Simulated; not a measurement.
## C on W(110): change of the work function

How does C on the hollow site change the work function of W(110) as the layer fills?

Calculated with an electronic-structure code; plane-wave DFT, PBE-D3(BJ), built-in PAW.

### Step 1. Set-up

The cell holds 4 atoms: 4 W. Its edges and angles: a = 2.737 Å, b = 2.737 Å, c = 24.703 Å, α = 90.0°, β = 90.0°, γ = 70.5°. Vacuum lies along c.

### Step 2. The clean slab

The bare slab comes first, as the zero from which every change is counted. The two lowest layers are held at bulk places and the upper ones relax. The dipole correction removes the false field that a one-sided slab makes across the periodic vacuum, so each face gets a flat vacuum level of its own.

The input, input.yaml:

```yaml
crystal:
  lattice:
    - [2.2344574285, -1.58, 0.0]
    - [2.2344574285, 1.58, 0.0]
    - [0.0, 0.0, 24.7033722856]
  atoms:
    - { symbol: W, position: [0.0, 0.0, 0.3643227287] }
    - { symbol: W, position: [0.5, 0.5, 0.4547742429] }
    - { symbol: W, position: [0.0, 0.0, 0.5452257571] }
    - { symbol: W, position: [0.5, 0.5, 0.6356772713] }
kpoints:
  mp_grid: { grid: [12, 12, 1] }
hamiltonian:
  xc: pbe
  dispersion: d3bj
scf:
  occupations: { method: fermi_dirac, width: 0.1 }
  convergence: { dr2_threshold: 1.0e-08 }
efield:
  axis: 3
  dipole_correction: true
  ramp_position: 0.97
  ramp_width: 0.06
relax:
  f_tol: 0.02
  max_steps: 60
  constraints: [{ sites: [0, 1] }]
output:
  write_potential: true
  write_density: true
  volumetric_format: npy
```

Launch:

```sh
$ dft run input.yaml --threads 4 --pin off --max-ram 12288MiB --backend cpu --events-out ev --progress --plain --runs-dir out
```

Numbers of over 12 decimals in the logs are rounded to 6 here.

Log:

```text
Engine: dft, aarch64-unknown-linux-gnu
Pseudopotentials: kind: paw
Pseudopotential: W, paw, valence charge 14, recommended cutoff 420 eV (normal), W.paw
Functional definition: PBE
  parameter kappa = 0.804
  parameter beta = 0.066725
  exchange = pbe_x(kappa = kappa, mu = beta*pi^2/3)
  correlation = pbe_c(beta = beta)
Crystal: 4 atoms, lattice volume = 174.428 Å³
Basis set: ecut = 420 eV, 3461 PW (Γ), exchange–correlation on 40×40×360 points (8 copies of the dense FFT grid, shifted against one another)
Bands: 34, of which v1, the nominal top of the filled ones, is band 28 counted from 1 (27 counted from 0)
Symmetry: 4 space group operations
k-points: 43 of 144
Non-local potential: W, projectors of the file, l = 0: 3, l = 1: 2, l = 2: 2, l = 3: 1
PAW form: soft (Blöchl's): semilocal exchange-correlation on the pseudo side does not see the compensation charge
PAW one-centre angular grid: W, 590 points (default); XC on 64 Gauss nodes
Initial density: superposition of atomic densities (neutral atoms: chi_scale 0, normalization atom), corrected by the library's trained network
Initial wavefunctions: pseudopotential atomic-orbital guess
Functional: x = pbe(κ = 0.804, μ = 0.219515), c = pbe(β = 0.066725)
SCF iter   1: F=—  HF=-41538.536458 eV  |F-HF|=—  |Δ(HF+E_count)|=         —  Δρ=9.69e-3  dr2=1.99e0  ethr=1.77e-3  p=0.000 e·Å  D=4.83e-14 V/Å  ΔV_dip=-0.00 eV  dr2_dipole=2.75e-7  V_vac-E_F(+/−)=5.06/5.06 eV  ⟨swp⟩=7.9  Hψ=15776  notcnv=0  defer=16
efield: sawtooth ramp at fractional position 0.9700 (set: `efield.ramp_position`, or a place that a band, a saddle search or an elastic batch's reference lends), width 0.0600; the density the first Hamiltonian is built on has a dipole p = 0.000 e·Å; the dipole correction subtracts the counter field D = 4.83e-14 V/Å, which shifts the + side's vacuum level by -0.00 eV against the − side's; the planar-averaged density in the ramp window peaks in size at 1.1e-5 e/Å³
automatic band count: the SCF goes on with 40 bands, as 34 were too few: the levels above may hold too much charge
preconditioner: auto → LDOS  [metal: Δε(μ)=0.044 eV  Ē_g=6.098 eV  σ=0.100 eV  W_gap=0.11  n_scr=16 (ndim 8)  ℏωp=13.8 eV  f_vac=0.562  D(μ)=3.18/eV (n_scr^D=14)  β→1.0]
SCF iter   2: F=—  HF=-41538.451970 eV  |F-HF|=—  |Δ(HF+E_count)|=   8.45e-2  Δρ=3.80e-3  dr2=1.53e-1  ethr=1.77e-3  p=-0.000 e·Å  D=-1.41e-5 V/Å  ΔV_dip=0.00 eV  dr2_dipole=9.41e-8  V_vac-E_F(+/−)=4.91/4.91 eV  ⟨swp⟩=2.0  Hψ=2409  notcnv=0  defer=46
SCF iter   3: F=—  HF=-41538.442568 eV  |F-HF|=—  |Δ(HF+E_count)|=   9.40e-3  Δρ=7.33e-4  dr2=4.77e-3  ethr=2.73e-4  p=-0.000 e·Å  D=-5.84e-6 V/Å  ΔV_dip=0.00 eV  dr2_dipole=2.39e-8  V_vac-E_F(+/−)=4.90/4.90 eV  ⟨swp⟩=1.9  Hψ=2195  notcnv=0  defer=48
SCF iter   4: F=—  HF=-41538.442159 eV  |F-HF|=—  |Δ(HF+E_count)|=   4.09e-4  Δρ=2.26e-4  dr2=2.83e-4  ethr=8.51e-6  p=-0.000 e·Å  D=-2.80e-6 V/Å  ΔV_dip=0.00 eV  dr2_dipole=3.72e-9  V_vac-E_F(+/−)=4.90/4.90 eV  ⟨swp⟩=2.2  Hψ=2210  notcnv=0  defer=48
SCF iter   5: F=—  HF=-41538.442133 eV  |F-HF|=—  |Δ(HF+E_count)|=   2.57e-5  Δρ=8.21e-5  dr2=9.88e-6  ethr=5.05e-7  p=-0.000 e·Å  D=-1.58e-6 V/Å  ΔV_dip=0.00 eV  dr2_dipole=4.44e-10  V_vac-E_F(+/−)=4.90/4.90 eV  ⟨swp⟩=2.8  Hψ=2489  notcnv=0  defer=48
SCF iter   6: F=—  HF=-41538.442194 eV  |F-HF|=—  |Δ(HF+E_count)|=   6.09e-5  Δρ=1.85e-5  dr2=1.78e-6  ethr=1.76e-8  p=-0.000 e·Å  D=-3.96e-7 V/Å  ΔV_dip=0.00 eV  dr2_dipole=1.10e-14  V_vac-E_F(+/−)=4.90/4.90 eV  ⟨swp⟩=3.0  Hψ=2816  notcnv=0  defer=46
SCF iter   7: F=—  HF=-41538.442194 eV  |F-HF|=—  |Δ(HF+E_count)|=   1.78e-7  Δρ=5.89e-6  dr2=9.96e-8  ethr=3.18e-9  p=-0.000 e·Å  D=-1.01e-7 V/Å  ΔV_dip=0.00 eV  dr2_dipole=1.15e-12  V_vac-E_F(+/−)=4.90/4.90 eV  ⟨swp⟩=2.1  Hψ=2209  notcnv=0  defer=46
SCF iter   8: F=—  HF=-41538.442194 eV  |F-HF|=—  |Δ(HF+E_count)|=   1.72e-7  Δρ=2.09e-6  dr2=1.13e-8  ethr=1.79e-11  p=-0.000 e·Å  D=-5.65e-8 V/Å  ΔV_dip=0.00 eV  dr2_dipole=6.97e-14  V_vac-E_F(+/−)=4.90/4.90 eV  ⟨swp⟩=12.3  Hψ=12536  notcnv=0
SCF iter   9: F=-41538.442194 eV  HF=-41538.442194 eV  |F-HF|=2.90e-9  |Δ(HF+E_count)|=   2.45e-9  Δρ=6.34e-7  dr2=1.02e-9  ethr=1.79e-11  p=-0.000 e·Å  D=-1.55e-8 V/Å  ΔV_dip=0.00 eV  dr2_dipole=4.30e-15  V_vac-E_F(+/−)=4.90/4.90 eV  ⟨swp⟩=10.8  Hψ=10717  notcnv=0
SCF 1 converged in 9 iterations: F = -41538.442194 eV  dr2 = 1.02e-9
  greatest PAW one-centre occupation: 1.000 electrons in one spin orbital (limit 2), on the W atom at site 0 (counted from 0), in its partial waves of l = 0
relax step   1: F+E_penalty+E_count = -41538.44219427 eV  Δ(F+E_penalty+E_count) = +0.000e0 eV  max|allowed force component| = 5.732e-1 eV/Å  Δτ_max = 0.0000 Å  (9 SCF iters, accepted)
Bands: 40, of which v1, the nominal top of the filled ones, is band 28 counted from 1 (27 counted from 0)
Initial density: handed on by an earlier stage of this run
Initial wavefunctions: those handed on with the density
iter 1 solved again at ethr=9.19e-4 eV; its pass at ethr=3.10e-3 eV (dr2=5.14e-1 eV) is discarded
SCF iter   1: F=—  HF=-41538.432228 eV  |F-HF|=—  |Δ(HF+E_count)|=         —  Δρ=9.53e-3  dr2=5.39e-1  ethr=9.19e-4  p=0.000 e·Å  D=7.09e-7 V/Å  ΔV_dip=-0.00 eV  dr2_dipole=4.60e-3  V_vac-E_F(+/−)=4.91/4.91 eV  ⟨swp⟩=1.8  Hψ=7198  notcnv=0  defer=42
efield: sawtooth ramp at fractional position 0.9700 (set: `efield.ramp_position`, or a place that a band, a saddle search or an elastic batch's reference lends), width 0.0600; the density the first Hamiltonian is built on has a dipole p = 0.000 e·Å; the dipole correction subtracts the counter field D = 7.09e-7 V/Å, which shifts the + side's vacuum level by -0.00 eV against the − side's; the planar-averaged density in the ramp window peaks in size at 3.5e-6 e/Å³
preconditioner: auto → LDOS  [metal: Δε(μ)=0.024 eV  Ē_g=6.232 eV  σ=0.100 eV  W_gap=0.06  n_scr=16 (ndim 8)  ℏωp=13.8 eV  f_vac=0.569  D(μ)=3.07/eV (n_scr^D=14)  β→1.0]
SCF iter   2: F=—  HF=-41538.411586 eV  |F-HF|=—  |Δ(HF+E_count)|=   2.06e-2  Δρ=6.21e-3  dr2=3.30e-1  ethr=9.19e-4  p=0.012 e·Å  D=1.29e-2 V/Å  ΔV_dip=-0.32 eV  dr2_dipole=9.92e-3  V_vac-E_F(+/−)=4.60/4.92 eV  ⟨swp⟩=3.5  Hψ=3389  notcnv=0  defer=42
SCF iter   3: F=—  HF=-41538.368692 eV  |F-HF|=—  |Δ(HF+E_count)|=   4.29e-2  Δρ=1.44e-3  dr2=1.05e-2  ethr=5.90e-4  p=0.008 e·Å  D=8.47e-3 V/Å  ΔV_dip=-0.21 eV  dr2_dipole=3.89e-4  V_vac-E_F(+/−)=4.72/4.93 eV  ⟨swp⟩=2.1  Hψ=2836  notcnv=0  defer=48
[...]
SCF iter   3: F=—  HF=-41538.457530 eV  |F-HF|=—  |Δ(HF+E_count)|=   1.46e-2  Δρ=9.68e-4  dr2=6.11e-3  ethr=2.01e-4  p=0.005 e·Å  D=4.94e-3 V/Å  ΔV_dip=-0.12 eV  dr2_dipole=9.30e-4  V_vac-E_F(+/−)=4.79/4.91 eV  ⟨swp⟩=2.2  Hψ=2850  notcnv=0  defer=50
SCF iter   4: F=—  HF=-41538.456471 eV  |F-HF|=—  |Δ(HF+E_count)|=   1.06e-3  Δρ=2.90e-4  dr2=4.95e-4  ethr=1.09e-5  p=0.004 e·Å  D=4.13e-3 V/Å  ΔV_dip=-0.10 eV  dr2_dipole=1.11e-4  V_vac-E_F(+/−)=4.81/4.91 eV  ⟨swp⟩=2.9  Hψ=2718  notcnv=0  defer=50
SCF iter   5: F=—  HF=-41538.456494 eV  |F-HF|=—  |Δ(HF+E_count)|=   2.34e-5  Δρ=9.02e-5  dr2=2.41e-5  ethr=8.84e-7  p=0.004 e·Å  D=3.85e-3 V/Å  ΔV_dip=-0.10 eV  dr2_dipole=5.44e-7  V_vac-E_F(+/−)=4.81/4.90 eV  ⟨swp⟩=2.2  Hψ=2278  notcnv=0  defer=50
SCF iter   6: F=—  HF=-41538.456489 eV  |F-HF|=—  |Δ(HF+E_count)|=   5.61e-6  Δρ=3.46e-5  dr2=2.27e-6  ethr=4.30e-8  p=0.004 e·Å  D=3.85e-3 V/Å  ΔV_dip=-0.10 eV  dr2_dipole=1.58e-7  V_vac-E_F(+/−)=4.81/4.90 eV  ⟨swp⟩=2.4  Hψ=2542  notcnv=0  defer=50
SCF iter   7: F=—  HF=-41538.456560 eV  |F-HF|=—  |Δ(HF+E_count)|=   7.10e-5  Δρ=1.57e-5  dr2=5.48e-7  ethr=4.06e-9  p=0.004 e·Å  D=3.84e-3 V/Å  ΔV_dip=-0.09 eV  dr2_dipole=3.84e-10  V_vac-E_F(+/−)=4.81/4.90 eV  ⟨swp⟩=2.3  Hψ=2633  notcnv=0  defer=50
SCF iter   8: F=—  HF=-41538.456560 eV  |F-HF|=—  |Δ(HF+E_count)|=   5.37e-7  Δρ=3.08e-6  dr2=3.69e-8  ethr=9.78e-10  p=0.004 e·Å  D=3.85e-3 V/Å  ΔV_dip=-0.10 eV  dr2_dipole=7.27e-9  V_vac-E_F(+/−)=4.81/4.90 eV  ⟨swp⟩=2.6  Hψ=2613  notcnv=0  defer=50
SCF iter   9: F=-41538.456560 eV  HF=-41538.456560 eV  |F-HF|=3.09e-9  |Δ(HF+E_count)|=   2.50e-8  Δρ=6.74e-7  dr2=1.67e-9  ethr=1.79e-11  p=0.004 e·Å  D=3.86e-3 V/Å  ΔV_dip=-0.10 eV  dr2_dipole=6.33e-10  V_vac-E_F(+/−)=4.81/4.90 eV  ⟨swp⟩=11.7  Hψ=11685  notcnv=0
SCF 3 converged in 9 iterations: F = -41538.456560 eV  dr2 = 1.67e-9
relax step   3: F+E_penalty+E_count = -41538.45656040 eV  Δ(F+E_penalty+E_count) = -1.437e-2 eV  max|allowed force component| = 1.733e-1 eV/Å  Δτ_max = 0.0625 Å  (9 SCF iters, accepted)
SCF iter   1: F=—  HF=-41538.458314 eV  |F-HF|=—  |Δ(HF+E_count)|=         —  Δρ=7.72e-4  dr2=3.57e-3  ethr=6.90e-5  p=0.004 e·Å  D=3.86e-3 V/Å  ΔV_dip=-0.10 eV  dr2_dipole=3.07e-5  V_vac-E_F(+/−)=4.81/4.90 eV  ⟨swp⟩=2.1  Hψ=3306  notcnv=0  defer=50
efield: sawtooth ramp at fractional position 0.9700 (set: `efield.ramp_position`, or a place that a band, a saddle search or an elastic batch's reference lends), width 0.0600; the density the first Hamiltonian is built on has a dipole p = 0.004 e·Å; the dipole correction subtracts the counter field D = 3.86e-3 V/Å, which shifts the + side's vacuum level by -0.10 eV against the − side's; the planar-averaged density in the ramp window peaks in size at 3.0e-6 e/Å³
preconditioner: auto → LDOS  [metal: Δε(μ)=0.033 eV  Ē_g=6.103 eV  σ=0.100 eV  W_gap=0.08  n_scr=16 (ndim 8)  ℏωp=13.8 eV  f_vac=0.561  D(μ)=3.09/eV (n_scr^D=14)  β→1.0]
SCF iter   2: F=—  HF=-41538.458124 eV  |F-HF|=—  |Δ(HF+E_count)|=   1.90e-4  Δρ=5.14e-4  dr2=2.30e-3  ethr=6.37e-6  p=0.003 e·Å  D=2.88e-3 V/Å  ΔV_dip=-0.07 eV  dr2_dipole=6.47e-5  V_vac-E_F(+/−)=4.83/4.90 eV  ⟨swp⟩=2.8  Hψ=2900  notcnv=0  defer=50
SCF iter   3: F=—  HF=-41538.457860 eV  |F-HF|=—  |Δ(HF+E_count)|=   2.64e-4  Δρ=1.23e-4  dr2=1.01e-4  ethr=4.11e-6  p=0.003 e·Å  D=3.20e-3 V/Å  ΔV_dip=-0.08 eV  dr2_dipole=1.73e-5  V_vac-E_F(+/−)=4.82/4.90 eV  ⟨swp⟩=2.0  Hψ=2247  notcnv=0  defer=50
SCF iter   4: F=—  HF=-41538.457844 eV  |F-HF|=—  |Δ(HF+E_count)|=   1.57e-5  Δρ=4.05e-5  dr2=8.79e-6  ethr=1.80e-7  p=0.003 e·Å  D=3.08e-3 V/Å  ΔV_dip=-0.08 eV  dr2_dipole=1.52e-6  V_vac-E_F(+/−)=4.83/4.90 eV  ⟨swp⟩=2.8  Hψ=2793  notcnv=0  defer=50
SCF iter   5: F=—  HF=-41538.457898 eV  |F-HF|=—  |Δ(HF+E_count)|=   5.37e-5  Δρ=1.22e-5  dr2=3.82e-7  ethr=1.57e-8  p=0.003 e·Å  D=3.04e-3 V/Å  ΔV_dip=-0.08 eV  dr2_dipole=3.73e-9  V_vac-E_F(+/−)=4.83/4.90 eV  ⟨swp⟩=2.3  Hψ=2506  notcnv=0  defer=50
SCF iter   6: F=—  HF=-41538.457898 eV  |F-HF|=—  |Δ(HF+E_count)|=   2.43e-7  Δρ=4.94e-6  dr2=5.37e-8  ethr=6.83e-10  p=0.003 e·Å  D=3.04e-3 V/Å  ΔV_dip=-0.08 eV  dr2_dipole=1.88e-9  V_vac-E_F(+/−)=4.83/4.90 eV  ⟨swp⟩=2.4  Hψ=2664  notcnv=0  defer=50
SCF iter   7: F=—  HF=-41538.457898 eV  |F-HF|=—  |Δ(HF+E_count)|=   8.42e-8  Δρ=2.28e-6  dr2=1.74e-8  ethr=1.79e-11  p=0.003 e·Å  D=3.03e-3 V/Å  ΔV_dip=-0.07 eV  dr2_dipole=2.34e-14  V_vac-E_F(+/−)=4.83/4.90 eV  ⟨swp⟩=11.9  Hψ=11733  notcnv=0
SCF iter   8: F=-41538.457898 eV  HF=-41538.457898 eV  |F-HF|=1.54e-9  |Δ(HF+E_count)|=   1.39e-8  Δρ=3.38e-7  dr2=3.97e-10  ethr=1.79e-11  p=0.003 e·Å  D=3.03e-3 V/Å  ΔV_dip=-0.07 eV  dr2_dipole=6.05e-11  V_vac-E_F(+/−)=4.83/4.90 eV  ⟨swp⟩=10.9  Hψ=10833  notcnv=0
SCF 4 converged in 8 iterations: F = -41538.457898 eV  dr2 = 3.97e-10
relax step   4: F+E_penalty+E_count = -41538.45789799 eV  Δ(F+E_penalty+E_count) = -1.338e-3 eV  max|allowed force component| = 8.804e-3 eV/Å  Δτ_max = 0.0130 Å  (8 SCF iters, accepted)
NSCF: frozen V_eff on 43 k-points
the band table was solved once a step of the walk had ended and its energy, with any forces and stress, was formed, with the checks that follow a solve (9081 applications of the Hamiltonian). They found nothing against the state; the energy, forces and stress were not computed again (output.eigenvalues in the input reference)
SCF converged after 8 iterations
Free energy (F): -41538.457898 eV
Harris-Foulkes:  -41538.457898 eV  (|F-HF|=1.54e-9)
Internal energy: -41538.358206 eV  (E = F + TS)
E sigma→0 (E₀):  -41538.408052 eV
Entropy (-TS):   -0.099692 eV (-24.923 meV/atom)
Fermi energy:    5.205516 eV
Dipole field:    D = 0.003046 V/Å  (p = 0.002936 e·Å, saw-weighted, corrected)
Work function:   Φ+ = 4.8272 eV   Φ− = 4.9025 eV
Levels:          The Fermi level and band energies are counted from a zero that moves with the ramp; work functions are not
--- Per-component energies (eV) ---
  E_band       = -1291.308161
  E_kinetic    = 1793.556337
  E_local      = -71643.319704  (includes V_loc(G=0)·N_el)
  E_nonlocal   = 4.695792
  E_hartree    = 35001.688399
  E_xc         = -1063.711327
  E_vxc        = -949.812897  (∫ρ·V_xc dr)
  E_paw        = -34250.036262  (= ΣΔE_a)
  E_vpaw       = -499.808581  (= ΣTr[D̂ρ^β])
  E_aug_tail   = -0.000235  (compensation charges beyond the density's cutoff)
  E_efield     = 0.000004  (sawtooth field / dipole correction)
  E_vefield    = 0.001704  (∫n·V_field dr)
  E_ewald      = 28620.764352
  E_disp       = -1.995562  (pairwise vdW)
  E_smearing   = -0.099692  (= −TS)
  E_closure    = 0.000000  (closes the sum)
  Σ components = -41538.457898   (vs F -41538.457898, Δ=0.00e0)
--- Forces (eV/Å), atoms counted from 1 ---
  atom   1  W      0.00000000     0.00000000     0.49577405
  atom   2  W      0.00000000    -0.00000000    -0.49767352
  atom   3  W      0.00000000    -0.00000000    -0.00691678
  atom   4  W      0.00000000     0.00000000     0.00880423
  max |Σ_I F_I| component: 1.20e-5 eV/Å
--- Band table (eV; the first three rows and the last of 43) ---
  k-point 0: bands = [... 24 lower, 3.7546, 3.8148, 3.9946, 4.4506, 4.8165, 5.8101, 6.0132, 6.9240, ... 8 higher]
  k-point 1: bands = [... 24 lower, 3.5513, 3.7791, 4.1380, 4.4704, 4.7685, 5.3798, 6.2449, 6.7358, ... 8 higher]
  k-point 2: bands = [... 24 lower, 3.3773, 3.5369, 3.9584, 4.4051, 4.9355, 5.2703, 6.5995, 6.6512, ... 8 higher]
  k-point 42: bands = [... 24 lower, 3.7858, 5.7335, 5.8713, 6.3102, 6.3427, 6.9233, 7.2501, 8.8698, ... 8 higher]
--- Relaxed structure (4 steps of the walk, 3 accepted, 0 SCFs on fresh bases) ---
  F+E_penalty+E_count = -41538.45789799 eV   max|allowed force component| = 8.804e-3 eV/Å
  atoms:
    - { symbol: W, position: [0.0, 0.0, 0.3643227287] }
    - { symbol: W, position: [0.5, 0.5, 0.4547742429] }
    - { symbol: W, position: [-1.698932500373218e-19, 1.698932500373218e-19, 0.545617] }
    - { symbol: W, position: [0.5, 0.5, 0.633676] }
```

Wall time 33 s (4 threads of Arm Neoverse V1, shared host); peak memory 0.59 GiB.

Step by step:

```csv
step,energy less that of the first step (eV),largest force component (eV/Å)
1,0.0000,0.5732
2,0.0751,1.5005
3,-0.0144,0.1733
4,-0.0157,0.0088
```

Relaxation step 2 was tried and not accepted.

The run keeps the 4 symmetry operations that it works with, so distortions that break them were not tested.

The atoms that moved most (Å):

```
atom     dx     dy      dz  length
  W4  0.000  0.000  -0.049   0.049
  W3  0.000  0.000   0.010   0.010
```

Final coordinates:

```xyz
4
Lattice="2.2345 -1.5800 0.0000 2.2345 1.5800 0.0000 0.0000 0.0000 24.7034" Properties=species:S:1:pos:R:3
W     0.0000    0.0000    9.0000
W     2.2345    0.0000   11.2345
W     0.0000    0.0000   13.4786
W     2.2345    0.0000   15.6539
```

Numbers from this step:

| Property | Result |
| --- | --- |
| energy at zero smearing | -41538.4081 eV |
| work function, upper face | 4.827 eV |
| work function, lower face | 4.902 eV |
| dipole along the normal | 0.002936 e·Å |
| step between the vacuum levels | -0.07523 eV |

Running mean over 2.234 Å of the planar mean; the ramp of the sawtooth is left out. Electron's electrostatic potential energy less the Fermi level against z:

| z (Å) | electron's electrostatic potential energy less the Fermi level (eV) |
| --- | --- |
| 4 | 4.90 |
| 5 | 4.89 |
| 6 | 4.76 |
| 7 | 3.30 |
| 8 | -5.75 |
| 9 | -12.2 |
| 10 | -12.6 |
| 11 | -12.7 |
| 12 | -12.7 |
| 13 | -12.8 |
| 14 | -13.1 |
| 15 | -13.0 |
| 16 | -11.3 |
| 17 | -1.78 |
| 18 | 4.13 |
| 19 | 4.77 |
| 20 | 4.82 |
| 21 | 4.83 |

The relaxation took 4 steps and lowered the energy by 0.016 eV; the largest force on the free atoms ends at 0.0088 eV/Å.

The work function of the upper face is 4.83 eV.

(Part 1 of 5 ends here.)

[Logs are printed without paths, hosts, clocks, repeated set-up lines and the standing remarks that a program may print on its own settings, such as how far it seeks lower states.]

[Hosts, paths, dates, database ids (printed as entryN), source tags and the programs' standing remarks are cut or masked in the printed files.]

[Maps of the electrostatic potential energy from the program leave out the sawtooth potential of an applied field or a dipole correction, so their vacuum need not be flat; planar profiles and work functions include it.]
